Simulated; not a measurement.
# The 2H-WSeTe monolayer under a gate

Wanted: Fermi level and gate voltage of the 2H-WSeTe monolayer as it is charged.

Program: an electronic-structure code. Level of theory: plane-wave DFT, PBE-D3(BJ), built-in PAW. Results are calculated unless marked as measured.

## (1) Set-up

The cell holds 3 atoms: 1 Te, 1 W and 1 Se. Cell: a = 3.435 Å, b = 3.435 Å, c = 38.758 Å, α = 90.0°, β = 90.0°, γ = 120.0°. Vacuum lies along c.

## (2) Relaxing the slab

The starting cell is a guess, so the in-plane lattice and the atoms are relaxed first, with the slab cut off from its images along the normal.

Input file input.yaml:

```yaml
crystal:
  lattice:
    - [3.435, 0.0, 0.0]
    - [-1.7175, 2.974797262, 0.0]
    - [0.0, 0.0, 38.7575467564]
  atoms:
    - { symbol: Te, position: [0.3333333333, 0.6666666667, 0.4502348951] }
    - { symbol: W, position: [0.0, 0.0, 0.5033325073] }
    - { symbol: Se, position: [0.3333333333, 0.6666666667, 0.5497651049] }
  periodic: [true, true, false]
kpoints:
  mp_grid: { grid: [12, 12, 1] }
hamiltonian:
  xc: pbe
  dispersion: d3bj
scf:
  occupations: { method: fermi_dirac, width: 0.05 }
  convergence: { dr2_threshold: 1.0e-09 }
relax:
  f_tol: 0.004
  max_steps: 90
  cell: {}
output:
  write_potential: true
  write_density: true
  volumetric_format: npy
```

The run is started by

```console
> dft run input.yaml --threads 4 --pin off --max-ram 16384MiB --backend cpu --events-out ev --progress --plain --runs-dir out
```

Numbers of over 12 decimals in the logs are rounded to 6 here.

Log:

```text
Warning: relax.cell: scf.convergence.dr2_threshold = 1e-9 eV is looser than the 1.56224286292e-10 eV advised for a relaxation that steers and ends on the stress (1e-10 eV for each atom of the cell: 3, times the square of relax.cell.stress_2d_tol = 0.05 N/m over 13.9 Å (the atoms' height at the walk's start and 5 Å past either face), 3.608e-2 GPa, over a crystal's default 0.05). What an SCF threshold leaves in a stress goes as its square root, and in the free energy as the threshold itself, and one threshold admits the most on a small cell: [figures from the program's tests cut] Set scf.convergence.dr2_threshold to 1.56224286292e-10 eV or tighter. [rest of the remark cut]
Engine: dft, aarch64-unknown-linux-gnu
Pseudopotentials: kind: paw
Pseudopotential: Te, paw, valence charge 16, recommended cutoff 420 eV (normal), Te.paw
Pseudopotential: W, paw, valence charge 14, recommended cutoff 420 eV (normal), W.paw
Pseudopotential: Se, paw, valence charge 16, recommended cutoff 420 eV (normal), Se.paw
Functional definition: PBE
  parameter kappa = 0.804
  parameter beta = 0.066725
  exchange = pbe_x(kappa = kappa, mu = beta*pi^2/3)
  correlation = pbe_c(beta = beta)
Crystal: 3 atoms, lattice volume = 396.041 Å³
Basis set: ecut = 420 eV, 7713 PW (Γ), exchange–correlation on 48×48×540 points (8 copies of the dense FFT grid, shifted against one another)
Bands: 28, of which v1, the nominal top of the filled ones, is band 23 counted from 1 (22 counted from 0)
Symmetry: 6 space group operations
Space group: P3m1 (ITA 156), of the structure as read, at distance tolerance 7.3e-5 Å
k-points: 19 of 144 (time reversal used)
Non-local potential: Te, projectors of the file, l = 0: 2, l = 1: 2, l = 2: 2, l = 3: 2
Non-local potential: W, projectors of the file, l = 0: 3, l = 1: 2, l = 2: 2, l = 3: 1
Non-local potential: Se, projectors of the file, l = 0: 2, l = 1: 2, l = 2: 3, l = 3: 1
PAW form: soft (Blöchl's): semilocal exchange-correlation on the pseudo side does not see the compensation charge
PAW one-centre angular grid: Te, 590 points (default); XC on 64 Gauss nodes
PAW one-centre angular grid: W, 590 points (default); XC on 64 Gauss nodes
PAW one-centre angular grid: Se, 590 points (default); XC on 64 Gauss nodes
Initial density: superposition of atomic densities (neutral atoms: chi_scale 0, normalization atom), corrected by the library's trained network
Initial wavefunctions: pseudopotential atomic-orbital guess
Functional: x = pbe(κ = 0.804, μ = 0.219515), c = pbe(β = 0.066725)
SCF iter   1: F=—  HF=-22835.305896 eV  |F-HF|=—  |Δ(HF+E_count)|=         —  Δρ=2.16e-3  dr2=3.02e-2  ethr=1.77e-3  ⟨swp⟩=14.3  Hψ=3688  notcnv=0
preconditioner: auto → Resta (q_TF=auto, 1.906 Å⁻¹)  ε∞=2.1  [insulator: Δε(μ)=1.043 eV  Ē_g=7.470 eV  σ=0.050 eV  W_gap=1.00  n_scr=22 (ndim 8)  ℏωp=7.9 eV  f_vac=0.795  D(μ)=0.00/eV (n_scr^D=0)  ε∞_Penn≈2.1  vacuum switching on, ρ_ref=4.0e-3 e/Å³]
SCF iter   2: F=—  HF=-22835.315443 eV  |F-HF|=—  |Δ(HF+E_count)|=   9.55e-3  Δρ=1.67e-3  dr2=9.80e-2  ethr=6.56e-5  ⟨swp⟩=3.9  Hψ=1330  notcnv=0  defer=3
SCF iter   3: F=—  HF=-22835.311197 eV  |F-HF|=—  |Δ(HF+E_count)|=   4.25e-3  Δρ=1.04e-3  dr2=2.92e-2  ethr=6.56e-5  ⟨swp⟩=3.3  Hψ=833  notcnv=0  defer=3
SCF iter   4: F=—  HF=-22835.311259 eV  |F-HF|=—  |Δ(HF+E_count)|=   6.28e-5  Δρ=7.95e-4  dr2=7.88e-3  ethr=6.34e-5  ⟨swp⟩=2.7  Hψ=727  notcnv=0  defer=3
SCF iter   5: F=—  HF=-22835.310743 eV  |F-HF|=—  |Δ(HF+E_count)|=   5.16e-4  Δρ=2.14e-4  dr2=2.64e-4  ethr=1.71e-5  ⟨swp⟩=2.3  Hψ=699  notcnv=0  defer=3
SCF iter   6: F=—  HF=-22835.310811 eV  |F-HF|=—  |Δ(HF+E_count)|=   6.79e-5  Δρ=6.06e-5  dr2=1.35e-5  ethr=5.74e-7  ⟨swp⟩=3.4  Hψ=996  notcnv=0  defer=3
SCF iter   7: F=—  HF=-22835.310825 eV  |F-HF|=—  |Δ(HF+E_count)|=   1.40e-5  Δρ=1.84e-5  dr2=1.39e-6  ethr=2.94e-8  ⟨swp⟩=2.9  Hψ=908  notcnv=0  defer=3
SCF iter   8: F=—  HF=-22835.310753 eV  |F-HF|=—  |Δ(HF+E_count)|=   7.29e-5  Δρ=4.08e-6  dr2=7.05e-8  ethr=3.03e-9  ⟨swp⟩=3.5  Hψ=1204  notcnv=0  defer=3
SCF iter   9: F=—  HF=-22835.310753 eV  |F-HF|=—  |Δ(HF+E_count)|=   1.80e-7  Δρ=1.24e-6  dr2=8.40e-9  ethr=1.53e-10  ⟨swp⟩=3.6  Hψ=1151  notcnv=0  defer=3
SCF iter  10: F=-22835.310753 eV  HF=-22835.310753 eV  |F-HF|=1.80e-9  |Δ(HF+E_count)|=   7.23e-9  Δρ=2.89e-7  dr2=3.41e-10  ethr=2.17e-12  ⟨swp⟩=12.2  Hψ=5072  notcnv=0
SCF 1 converged in 10 iterations: F = -22835.310753 eV  dr2 = 3.41e-10
  Residual-converged pass: ⟨swp⟩=1.2  Hψ=616  notcnv=0  max |occ|·‖R‖ = 6.9e-9 eV (tolerance 1.0e-8 eV)  dr2=3.41e-10  dr2_onsite=2.71e-11  max |Δocc| = 4.1e-15
  greatest PAW one-centre occupation: 1.000 electrons in one spin orbital (limit 2), on the Se atom at site 2 (counted from 0), in its partial waves of l = 2
relax step   1: F+E_penalty+E_count = -22835.31075271 eV  Δ(F+E_penalty+E_count) = +0.000e0 eV  max|allowed force component| = 2.352e0 eV/Å  Δτ_max = 0.0000 Å  P = -5.959 N/m  Ω = 396.041 Å³  fix = [c, alpha, beta]  reactions: c -0.000 N/m  (10 SCF iters, accepted)
Crystal: 3 atoms, lattice volume = 391.806 Å³
Basis set: ecut = 420 eV, 7665 PW (Γ), exchange–correlation on 48×48×540 points (8 copies of the dense FFT grid, shifted against one another)
Initial density: handed on by an earlier stage of this run
Initial wavefunctions: those handed on with the density
iter 1 solved again at ethr=7.04e-4 eV; its pass at ethr=3.10e-3 eV (dr2=3.24e-1 eV) is discarded
SCF iter   1: F=—  HF=-22835.828001 eV  |F-HF|=—  |Δ(HF+E_count)|=         —  Δρ=6.48e-3  dr2=3.27e-1  ethr=7.04e-4  ⟨swp⟩=2.0  Hψ=3967  notcnv=0
preconditioner: auto → Resta (q_TF=auto, 1.909 Å⁻¹)  ε∞=2.0  [insulator: Δε(μ)=1.278 eV  Ē_g=8.088 eV  σ=0.050 eV  W_gap=1.00  n_scr=22 (ndim 8)  ℏωp=8.0 eV  f_vac=0.806  D(μ)=0.00/eV (n_scr^D=0)  ε∞_Penn≈2.0  vacuum switching on, ρ_ref=4.7e-3 e/Å³]
SCF iter   2: F=—  HF=-22835.841546 eV  |F-HF|=—  |Δ(HF+E_count)|=   1.35e-2  Δρ=5.46e-3  dr2=5.20e-1  ethr=7.04e-4  ⟨swp⟩=4.3  Hψ=1037  notcnv=0
SCF iter   3: F=—  HF=-22835.781420 eV  |F-HF|=—  |Δ(HF+E_count)|=   6.01e-2  Δρ=2.23e-3  dr2=3.63e-2  ethr=7.04e-4  ⟨swp⟩=4.0  Hψ=1130  notcnv=0  defer=3
SCF iter   4: F=—  HF=-22835.780611 eV  |F-HF|=—  |Δ(HF+E_count)|=   8.09e-4  Δρ=1.29e-3  dr2=4.36e-2  ethr=7.90e-5  ⟨swp⟩=3.5  Hψ=969  notcnv=0  defer=4
SCF iter   5: F=—  HF=-22835.776947 eV  |F-HF|=—  |Δ(HF+E_count)|=   3.66e-3  Δρ=4.13e-4  dr2=4.30e-4  ethr=7.90e-5  ⟨swp⟩=3.1  Hψ=896  notcnv=0  defer=4
SCF iter   6: F=—  HF=-22835.776829 eV  |F-HF|=—  |Δ(HF+E_count)|=   1.17e-4  Δρ=1.24e-4  dr2=1.76e-4  ethr=9.34e-7  ⟨swp⟩=4.3  Hψ=1141  notcnv=0  defer=4
[...]
SCF 2 converged in 11 iterations: F = -22835.776718 eV  dr2 = 4.83e-10
relax step   2: F+E_penalty+E_count = -22835.77671833 eV  Δ(F+E_penalty+E_count) = -4.660e-1 eV  max|allowed force component| = 3.713e-1 eV/Å  Δτ_max = 0.1975 Å  P = -0.219 N/m  Ω = 391.806 Å³  energy of the carried Pulay correction = +1.314e-4 eV  fix = [c, alpha, beta]  reactions: c -0.000 N/m  (11 SCF iters, accepted)
Crystal: 3 atoms, lattice volume = 387.034 Å³
Basis set: ecut = 420 eV, 7593 PW (Γ), exchange–correlation on 48×48×540 points (8 copies of the dense FFT grid, shifted against one another)
iter 1 solved again at ethr=4.97e-6 eV; its pass at ethr=3.10e-3 eV (dr2=2.29e-3 eV) is discarded
SCF iter   1: F=—  HF=-22835.785164 eV  |F-HF|=—  |Δ(HF+E_count)|=         —  Δρ=7.52e-4  dr2=2.21e-3  ethr=4.97e-6  ⟨swp⟩=3.4  Hψ=4178  notcnv=0
preconditioner: auto → Resta (q_TF=auto, 1.913 Å⁻¹)  ε∞=2.0  [insulator: Δε(μ)=1.477 eV  Ē_g=8.142 eV  σ=0.050 eV  W_gap=1.00  n_scr=22 (ndim 8)  ℏωp=8.0 eV  f_vac=0.802  D(μ)=0.00/eV (n_scr^D=0)  ε∞_Penn≈2.0  vacuum switching on, ρ_ref=4.8e-3 e/Å³]
SCF iter   2: F=—  HF=-22835.784664 eV  |F-HF|=—  |Δ(HF+E_count)|=   4.99e-4  Δρ=3.36e-4  dr2=5.74e-4  ethr=4.81e-6  ⟨swp⟩=3.7  Hψ=964  notcnv=0
SCF iter   3: F=—  HF=-22835.784801 eV  |F-HF|=—  |Δ(HF+E_count)|=   1.37e-4  Δρ=2.62e-4  dr2=2.22e-3  ethr=1.25e-6  ⟨swp⟩=3.6  Hψ=944  notcnv=0  recentre
SCF iter   4: F=—  HF=-22835.784623 eV  |F-HF|=—  |Δ(HF+E_count)|=   1.79e-4  Δρ=1.01e-4  dr2=7.61e-5  ethr=1.25e-6  ⟨swp⟩=2.5  Hψ=678  notcnv=0
SCF iter   5: F=—  HF=-22835.784622 eV  |F-HF|=—  |Δ(HF+E_count)|=   8.42e-7  Δρ=6.05e-5  dr2=5.67e-5  ethr=1.65e-7  ⟨swp⟩=3.4  Hψ=885  notcnv=0
SCF iter   6: F=—  HF=-22835.784615 eV  |F-HF|=—  |Δ(HF+E_count)|=   6.88e-6  Δρ=1.66e-5  dr2=9.38e-7  ethr=1.23e-7  ⟨swp⟩=2.5  Hψ=667  notcnv=0
SCF iter   7: F=—  HF=-22835.784542 eV  |F-HF|=—  |Δ(HF+E_count)|=   7.30e-5  Δρ=5.81e-6  dr2=2.44e-7  ethr=2.04e-9  ⟨swp⟩=3.5  Hψ=1100  notcnv=0
SCF iter   8: F=—  HF=-22835.784542 eV  |F-HF|=—  |Δ(HF+E_count)|=   3.70e-9  Δρ=2.00e-6  dr2=1.30e-8  ethr=5.30e-10  ⟨swp⟩=3.3  Hψ=963  notcnv=0
SCF iter   9: F=-22835.784542 eV  HF=-22835.784542 eV  |F-HF|=2.64e-9  |Δ(HF+E_count)|=   2.06e-8  Δρ=3.71e-7  dr2=5.51e-10  ethr=2.17e-12  ⟨swp⟩=12.6  Hψ=5101  notcnv=0
SCF 3 converged in 9 iterations: F = -22835.784542 eV  dr2 = 5.51e-10
relax step   3: F+E_penalty+E_count = -22835.78454198 eV  Δ(F+E_penalty+E_count) = -7.824e-3 eV  max|allowed force component| = 7.041e-2 eV/Å  Δτ_max = 0.0308 Å  P = -0.129 N/m  Ω = 387.034 Å³  energy of the carried Pulay correction = +2.812e-4 eV  fix = [c, alpha, beta]  reactions: c -0.000 N/m  (9 SCF iters, accepted)
[...]
relax step   4: F+E_penalty+E_count = -22835.78479702 eV  Δ(F+E_penalty+E_count) = -2.550e-4 eV  max|allowed force component| = 3.511e-3 eV/Å  Δτ_max = 0.0041 Å  P = +0.010 N/m  Ω = 387.016 Å³  energy of the carried Pulay correction = +2.817e-4 eV  fix = [c, alpha, beta]  reactions: c +0.000 N/m  (9 SCF iters, accepted)
Initial wavefunctions: pseudopotential atomic-orbital guess (no wavefunctions were taken with the density)
iter 1 solved again at ethr=1.27e-7 eV; its pass at ethr=3.10e-3 eV (dr2=5.82e-5 eV) is discarded
SCF iter   1: F=—  HF=-22835.784560 eV  |F-HF|=—  |Δ(HF+E_count)|=         —  Δρ=1.52e-5  dr2=1.26e-7  ethr=1.27e-7  ⟨swp⟩=6.7  Hψ=6309  notcnv=0
preconditioner: auto → Resta (q_TF=auto, 1.913 Å⁻¹)  ε∞=2.0  [insulator: Δε(μ)=1.481 eV  Ē_g=8.147 eV  σ=0.050 eV  W_gap=1.00  n_scr=22 (ndim 8)  ℏωp=8.0 eV  f_vac=0.803  D(μ)=0.00/eV (n_scr^D=0)  ε∞_Penn≈2.0  vacuum switching on, ρ_ref=4.8e-3 e/Å³]
SCF iter   2: F=—  HF=-22835.784475 eV  |F-HF|=—  |Δ(HF+E_count)|=   8.53e-5  Δρ=7.78e-6  dr2=4.24e-8  ethr=2.75e-10  ⟨swp⟩=4.6  Hψ=1477  notcnv=0
SCF iter   3: F=—  HF=-22835.784475 eV  |F-HF|=—  |Δ(HF+E_count)|=   4.74e-8  Δρ=3.22e-6  dr2=1.26e-7  ethr=9.22e-11  ⟨swp⟩=3.0  Hψ=1123  notcnv=0
SCF iter   4: F=—  HF=-22835.784475 eV  |F-HF|=—  |Δ(HF+E_count)|=   1.46e-8  Δρ=1.20e-6  dr2=6.95e-9  ethr=9.22e-11  ⟨swp⟩=3.2  Hψ=851  notcnv=0
SCF iter   5: F=—  HF=-22835.784475 eV  |F-HF|=—  |Δ(HF+E_count)|=  8.55e-10  Δρ=5.79e-7  dr2=6.30e-9  ethr=1.51e-11  ⟨swp⟩=3.0  Hψ=770  notcnv=0
SCF iter   6: F=-22835.784475 eV  HF=-22835.784475 eV  |F-HF|=2.18e-10  |Δ(HF+E_count)|=  3.17e-10  Δρ=2.64e-7  dr2=3.44e-10  ethr=2.17e-12  ⟨swp⟩=15.8  Hψ=4709  notcnv=0
SCF 5 converged in 6 iterations: F = -22835.784475 eV  dr2 = 3.44e-10
relax step   5: F+E_penalty+E_count = -22835.78447459 eV  Δ(F+E_penalty+E_count) = +3.224e-4 eV  max|allowed force component| = 3.514e-3 eV/Å  Δτ_max = 0.0000 Å  P = +0.012 N/m  Ω = 387.016 Å³  fix = [c, alpha, beta]  reactions: c +0.000 N/m  stress off target by 1.22e-2 N/m on what of the cell is left free  SCF on the basis re-selected at this cell (its energy is not comparable with the rows above)  (6 SCF iters)
basis re-selected at this cell: Δ(F+E_penalty+E_count) = +3.224e-4 eV, ΔP = +0.002 N/m vs the last step (what re-selecting the basis moved, of the pressure what is left beyond the Pulay correction that the steps carried, after the strain that the cell walked since its last selection, with what the two solves' SCF thresholds leave and, on support functions, any second-order correction that the steps lacked; it is no m [...]
SCF converged after 6 iterations
Free energy (F): -22835.784475 eV
Harris-Foulkes:  -22835.784475 eV  (|F-HF|=2.18e-10)
Internal energy: -22835.784475 eV  (E = F + TS)
E sigma→0 (E₀):  -22835.784475 eV
Entropy (-TS):   -0.000000 eV (-0.000 meV/atom)
Fermi energy:    -4.201545 eV
--- Per-component energies (eV) ---
  E_band       = -1530.121381
  E_kinetic    = 751.047354
  E_local      = -155758.649795  (includes V_loc(G=0)·N_el)
  E_nonlocal   = -903.962833
  E_hartree    = 77555.486996
  E_xc         = -495.961452
  E_vxc        = -441.880365  (∫ρ·V_xc dr)
  E_paw        = -15137.151395  (= ΣΔE_a)
  E_vpaw       = -287.648837  (= ΣTr[D̂ρ^β])
  E_aug_tail   = -0.000825  (compensation charges beyond the density's cutoff)
  E_ewald      = 71154.498135
  E_disp       = -1.090659  (pairwise vdW)
  E_smearing   = -0.000000  (= −TS)
  E_closure    = -0.000000  (closes the sum)
  Σ components = -22835.784475   (vs F -22835.784475, Δ=0.00e0)
--- Forces (eV/Å), atoms counted from 1 ---
  atom   1  Te    -0.00000000    -0.00000000    -0.00263874
  atom   2  W      0.00000000     0.00000000     0.00351278
  atom   3  Se    -0.00000000    -0.00000000    -0.00087895
  max |Σ_I F_I| component: 4.91e-6 eV/Å
--- 2D stress c σ (N/m, compression-positive) ---
        0.012229       0.000000       0.000000
        0.000000       0.012229      -0.000000
        0.000000      -0.000000       0.000000
  P = ½ c Tr σ = 0.0122 N/m
--- Band table (eV; the first three rows and the last of 19) ---
  k-point 0: bands = [... 19 lower, -7.0396, -5.6779, -5.6779, -5.1888, -1.9763, -1.9763, -1.1616, -1.1616, ... 1 higher]
  k-point 1: bands = [... 19 lower, -6.9804, -5.8260, -5.8037, -5.1803, -2.2610, -1.9340, -1.7659, -1.2490, ... 1 higher]
  k-point 2: bands = [... 19 lower, -6.8959, -6.1676, -6.0070, -5.3294, -2.7806, -2.3344, -2.1069, -1.1820, ... 1 higher]
  k-point 18: bands = [... 19 lower, -8.3141, -8.1835, -6.9887, -4.9008, -3.4156, -2.5107, -1.6140, -0.1668, ... 1 higher]
  the weakly bound empty levels are not read free of the cell's end (no_gap_told)
--- Relaxed structure (4 steps of the walk, 4 accepted, 1 SCFs on fresh bases) ---
  F+E_penalty+E_count = -22835.78447459 eV   max|allowed force component| = 3.514e-3 eV/Å   (the final SCF, on the basis selected at the relaxed cell)
  cell:  # Å, volume = 387.0156 Å³
    - [3.395633, 0, 0]
    - [-1.697817, 2.940705, 0]
    - [0, 0, 38.7575467564]
  atoms:
    - { symbol: Te, position: [0.333333, 0.666667, 0.454717] }
    - { symbol: W, position: [-1.1052346606014663e-19, -3.700743415524894e-17, 0.503256] }
    - { symbol: Se, position: [0.333333, 0.666667, 0.545359] }
```

The job ended after 37 s (4 threads of Arm Neoverse V1, shared host; peak memory 0.77 GiB; 2.4 min of CPU time).

The steps of the relaxation:

| step | energy less that of the first step (eV) | largest force component (eV/Å) | volume (Å³) |
| --- | --- | --- | --- |
| 1 | 0.0000 | 2.3524 | 396.04 |
| 2 | -0.4660 | 0.3713 | 391.81 |
| 3 | -0.4738 | 0.0704 | 387.03 |
| 4 | -0.4740 | 0.0035 | 387.02 |
| 5* | -0.4737 | 0.0035 | 387.02 |

Relaxation steps marked * repeat the geometry before them on a plane-wave basis chosen anew for their cell, so energy and pressure can jump there.

The run keeps the 6 symmetry operations that it works with, so distortions that break them were not tested.

| cell as run | before | after | change |
| --- | --- | --- | --- |
| a (Å) | 3.435 | 3.396 | -1.1 % |
| b (Å) | 3.435 | 3.396 | -1.1 % |

The atoms that moved most (Å, along periodic axes as changes of fractional coordinates times the final cell, across vacuum about the mean position):

| atom | dx | dy | dz | length |
| --- | --- | --- | --- | --- |
| Te1 | 0.000 | 0.000 | 0.174 | 0.174 |
| Se3 | 0.000 | 0.000 | -0.171 | 0.171 |

Final coordinates:

```xyz
3
Lattice="3.3956 0.0000 0.0000 -1.6978 2.9407 0.0000 0.0000 0.0000 38.7575" Properties=species:S:1:pos:R:3
Te    0.0000    1.9605   17.6237
W     0.0000    0.0000   19.5050
Se    0.0000    1.9605   21.1368
```

The lattice constant a goes from 3.435 to 3.396 Å.

(Continued in part 2 of 3.)

[Logs are printed without paths, hosts, clocks, repeated set-up lines and the standing remarks that a program may print on its own settings, such as how far it seeks lower states.]

[Hosts, paths, dates, database ids (printed as entryN), source tags and the programs' standing remarks are cut or masked in the printed files.]

[Maps of the electrostatic potential energy from the program leave out the sawtooth potential of an applied field or a dipole correction, so their vacuum need not be flat; planar profiles and work functions include it.]
